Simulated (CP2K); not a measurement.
# NEXAFS of 3-acetylpyridine from linear-response TDDFT, part 2 of 2

Wanted: line positions and strengths at the O K edge of 3-acetylpyridine.

CP2K 2026.2; core excitations of 3-acetylpyridine by linear-response TDDFT with core-valence separation.

So far. Step 4 (GW2X correction, O K edge): Against PBEh(45%) in aug-cc-pVDZ, the leading line moves by +4.64 eV, to 530.79 eV. Step 5 (Another functional, O K edge): Against PBEh(45%) in aug-cc-pVDZ, the leading line moves by +5.71 eV, to 531.86 eV; the strength of O3's goes from 0.0415 to 0.0474. The next line of O3 over the strength cut lies 7.00 eV higher, against 5.46.

## (6) Another basis, O K edge

Level of this step: core excitations by linear-response TDDFT with core-valence separation, all-electron GAPW, PBEh(45%) (CP2K).

Changed: basis from aug-cc-pVDZ to pc-2.

run.inp

```
&GLOBAL
  PROJECT mol
  RUN_TYPE ENERGY
  PRINT_LEVEL LOW
  PREFERRED_DIAG_LIBRARY SCALAPACK
&END GLOBAL
&FORCE_EVAL
  &DFT
    BASIS_SET_FILE_NAME EMSL_BASIS_SETS
    POTENTIAL_FILE_NAME POTENTIAL
    AUTO_BASIS RI_XAS MEDIUM
    CHARGE 0
    &MGRID
      CUTOFF 300
      REL_CUTOFF 50
      NGRIDS 5
    &END MGRID
    &QS
      METHOD GAPW
    &END QS
    &POISSON
      PERIODIC NONE
      PSOLVER WAVELET
    &END POISSON
    &SCF
      SCF_GUESS ATOMIC
      EPS_SCF 1.0E-07
      MAX_SCF 60
    &END SCF
    &XC
      &XC_FUNCTIONAL
        &HYB_GGA_XC_PBEH
          _BETA 0.45
        &END HYB_GGA_XC_PBEH
      &END XC_FUNCTIONAL
      &HF
        FRACTION 0.45
        &MEMORY
          MAX_MEMORY 4800
        &END MEMORY
      &END HF
    &END XC
    &XAS_TDP
      &DONOR_STATES
        DEFINE_EXCITED BY_INDEX
        ATOM_LIST 3
        STATE_TYPES 1s
        N_SEARCH 9
        LOCALIZE
      &END DONOR_STATES
      TAMM_DANCOFF T
      N_EXCITED 30
      GRID O 150 200
      &KERNEL
        RI_REGION 3
        &XC_FUNCTIONAL
          &HYB_GGA_XC_PBEH
            _BETA 0.45
          &END HYB_GGA_XC_PBEH
        &END XC_FUNCTIONAL
        &EXACT_EXCHANGE
          FRACTION 0.45
        &END EXACT_EXCHANGE
      &END KERNEL
    &END XAS_TDP
    &LOCALIZE
    &END LOCALIZE
  &END DFT
  &SUBSYS
    &CELL
      ABC 16 16 16
      PERIODIC NONE
    &END CELL
    &TOPOLOGY
      &CENTER_COORDINATES
      &END CENTER_COORDINATES
    &END TOPOLOGY
    &COORD
      C    -2.450183    0.315117    0.610025
      C    -1.586549   -0.471859   -0.357911
      O    -2.094321   -1.253222   -1.162383
      C    -0.099826   -0.277820   -0.310885
      C     0.529999    0.571099    0.610168
      C     1.919173    0.679933    0.589667
      C     2.633243   -0.062454   -0.354710
      N     2.057000   -0.882564   -1.254881
      C     0.718836   -0.976367   -1.219326
      H    -2.298245    1.397047    0.485288
      H    -2.193813    0.070389    1.651558
      H    -3.500682    0.069853    0.429124
      H    -0.051818    1.136721    1.337145
      H     2.445129    1.325678    1.291819
      H     3.723410   -0.001013   -0.397513
      H     0.248648   -1.640538   -1.947183
    &END COORD
    &KIND C
      BASIS_SET pc-2
      POTENTIAL ALL
    &END KIND
    &KIND O
      BASIS_SET pc-2
      POTENTIAL ALL
    &END KIND
    &KIND N
      BASIS_SET pc-2
      POTENTIAL ALL
    &END KIND
    &KIND H
      BASIS_SET pc-2
      POTENTIAL ALL
    &END KIND
  &END SUBSYS
&END FORCE_EVAL
```

The run is started by

```sh
OMP_NUM_THREADS=2 cp2k.psmp -i run.inp -o run.out
```

Numbers of over 12 decimals in the logs are rounded to 6 here.

The program printed:

```text
 [... SCF ...]
 Total energy:                                              -400.632725
 [...]
  # Start of calculations for donor state of type 1s for atom   3 of kind O
    The following localized MO(s) have been associated with the donor state(s)
    based on the overlap with the components of a minimal STO basis:
                                             Spin   MO index     overlap(sum)
                                                1          1          0.99915
    The next best overlap for spin 1 is 0.00000 for MO with index    1
    Mulliken population analysis retricted to the associated MO(s) yields:
                                                  Spin  MO index     charge
                                                     1         1      1.000
    Calculations done:
    First singlet XAS excitation energy (eV):                525.539695
  !===========================================================================!
  !     End of TDDFPT driven X-rays absorption spectroscopy calculations      !
  !===========================================================================!
 ENERGY| Total FORCE_EVAL ( QS ) energy [hartree]           -400.632725
```

Elapsed: 6.9 min, on 2 threads of Arm Neoverse V2, shared host; peak memory 7.3 GiB.

Against PBEh(45%) in aug-cc-pVDZ, the leading line moves by -0.61 eV, to 525.54 eV; the strength of O3's goes from 0.0415 to 0.0436.

| atom | energy (eV) | states | strength, one atom |
| --- | --- | --- | --- |
| O3 (bonded to C) | 525.54 | 1 | 0.0436 |
|  | 531.01 | 1 | 0.0031 |
|  | 532.53 | 1 | 0.0026 |
|  | 532.56 | 1 | 0.0016 |

## (7) Scalar relativity, O K edge

Changed: relativity from none to ZORA.

run.inp

```
&GLOBAL
  PROJECT mol
  RUN_TYPE ENERGY
  PRINT_LEVEL LOW
  PREFERRED_DIAG_LIBRARY SCALAPACK
&END GLOBAL
&FORCE_EVAL
  &DFT
    BASIS_SET_FILE_NAME EMSL_BASIS_SETS
    POTENTIAL_FILE_NAME POTENTIAL
    AUTO_BASIS RI_XAS MEDIUM
    CHARGE 0
    &MGRID
      CUTOFF 300
      REL_CUTOFF 50
      NGRIDS 5
    &END MGRID
    &QS
      METHOD GAPW
    &END QS
    &POISSON
      PERIODIC NONE
      PSOLVER WAVELET
    &END POISSON
    &SCF
      SCF_GUESS ATOMIC
      EPS_SCF 1.0E-07
      MAX_SCF 60
    &END SCF
    &RELATIVISTIC
      METHOD ZORA
      ZORA_TYPE MP
      TRANSFORMATION ATOM
    &END RELATIVISTIC
    &XC
      &XC_FUNCTIONAL
        &HYB_GGA_XC_PBEH
          _BETA 0.45
        &END HYB_GGA_XC_PBEH
      &END XC_FUNCTIONAL
      &HF
        FRACTION 0.45
        &MEMORY
          MAX_MEMORY 4800
        &END MEMORY
      &END HF
    &END XC
    &XAS_TDP
      &DONOR_STATES
        DEFINE_EXCITED BY_INDEX
        ATOM_LIST 3
        STATE_TYPES 1s
        N_SEARCH 9
        LOCALIZE
      &END DONOR_STATES
      TAMM_DANCOFF T
      N_EXCITED 30
      GRID O 150 200
      &KERNEL
        RI_REGION 3
        &XC_FUNCTIONAL
          &HYB_GGA_XC_PBEH
            _BETA 0.45
          &END HYB_GGA_XC_PBEH
        &END XC_FUNCTIONAL
        &EXACT_EXCHANGE
          FRACTION 0.45
        &END EXACT_EXCHANGE
      &END KERNEL
    &END XAS_TDP
    &LOCALIZE
    &END LOCALIZE
  &END DFT
  &SUBSYS
    &CELL
      ABC 16 16 16
      PERIODIC NONE
    &END CELL
    &TOPOLOGY
      &CENTER_COORDINATES
      &END CENTER_COORDINATES
    &END TOPOLOGY
    &COORD
      C    -2.450183    0.315117    0.610025
      C    -1.586549   -0.471859   -0.357911
      O    -2.094321   -1.253222   -1.162383
      C    -0.099826   -0.277820   -0.310885
      C     0.529999    0.571099    0.610168
      C     1.919173    0.679933    0.589667
      C     2.633243   -0.062454   -0.354710
      N     2.057000   -0.882564   -1.254881
      C     0.718836   -0.976367   -1.219326
      H    -2.298245    1.397047    0.485288
      H    -2.193813    0.070389    1.651558
      H    -3.500682    0.069853    0.429124
      H    -0.051818    1.136721    1.337145
      H     2.445129    1.325678    1.291819
      H     3.723410   -0.001013   -0.397513
      H     0.248648   -1.640538   -1.947183
    &END COORD
    &KIND C
      BASIS_SET aug-cc-pVDZ
      POTENTIAL ALL
    &END KIND
    &KIND O
      BASIS_SET aug-cc-pVDZ
      POTENTIAL ALL
    &END KIND
    &KIND N
      BASIS_SET aug-cc-pVDZ
      POTENTIAL ALL
    &END KIND
    &KIND H
      BASIS_SET aug-cc-pVDZ
      POTENTIAL ALL
    &END KIND
  &END SUBSYS
&END FORCE_EVAL
```

The program printed:

```text
 [... SCF ...]
 Total energy:                                              -400.799602
 [...]
  # Start of calculations for donor state of type 1s for atom   3 of kind O
    The following localized MO(s) have been associated with the donor state(s)
    based on the overlap with the components of a minimal STO basis:
                                             Spin   MO index     overlap(sum)
                                                1          1          0.99272
    The next best overlap for spin 1 is 0.00000 for MO with index    1
    Mulliken population analysis retricted to the associated MO(s) yields:
                                                  Spin  MO index     charge
                                                     1         1      0.993
    Calculations done:
    First singlet XAS excitation energy (eV):                527.103365
  !===========================================================================!
  !     End of TDDFPT driven X-rays absorption spectroscopy calculations      !
  !===========================================================================!
 ENERGY| Total FORCE_EVAL ( QS ) energy [hartree]           -400.799602
```

Run time: 3.6 min. Hardware: 2 threads; peak memory 4.5 GiB; 5.7 min of CPU time.

Against PBEh(45%) in aug-cc-pVDZ, the leading line moves by +0.95 eV, to 527.10 eV.

## (8) The O K edge level by level

| level | exact exchange (%) | O3 (eV) |
| --- | --- | --- |
| PBEh(45%) | 45 | 526.15 |
| PBEh(60%) | 60 | 531.86 |
| PBEh(45%) + GW2X | 45 | 530.79 |

Leading lines.

## (9) What came out

```
O 1s ionisation energy, PBEh(45%) + GW2X  : O3 537.63 eV
O K edge, leading lines, PBEh(45%) + GW2X : O3 530.79 eV
```

In words: ZORA raises the O K line by 0.95 eV in this basis. At the O K edge the leading line of O3 moves from 526.1 eV (PBEh(45%)) to 531.9 eV (PBEh(60%)); with GW2X it lies at 530.8 eV (PBEh(45%)). Lines are vertical, at one geometry, with no vibrational structure. GW2X ionisation energies and lines can be off by 1 to 2 eV either way, and a good line position may hide errors that cancel. These values hold no scalar relativity, about 0.4 eV for O 1s. Rydberg lines, and the discretised continuum above threshold, depend on the basis and the box.

[Banner, clock and machine lines of the logs are left out without a mark of their own.]

[Logs are printed without paths, hosts, clocks, repeated set-up lines and the standing remarks that a program may print on its own settings, such as how far it seeks lower states.]

[Hosts, paths, dates, database ids (printed as entryN), source tags and the programs' standing remarks are cut or masked in the printed files.]
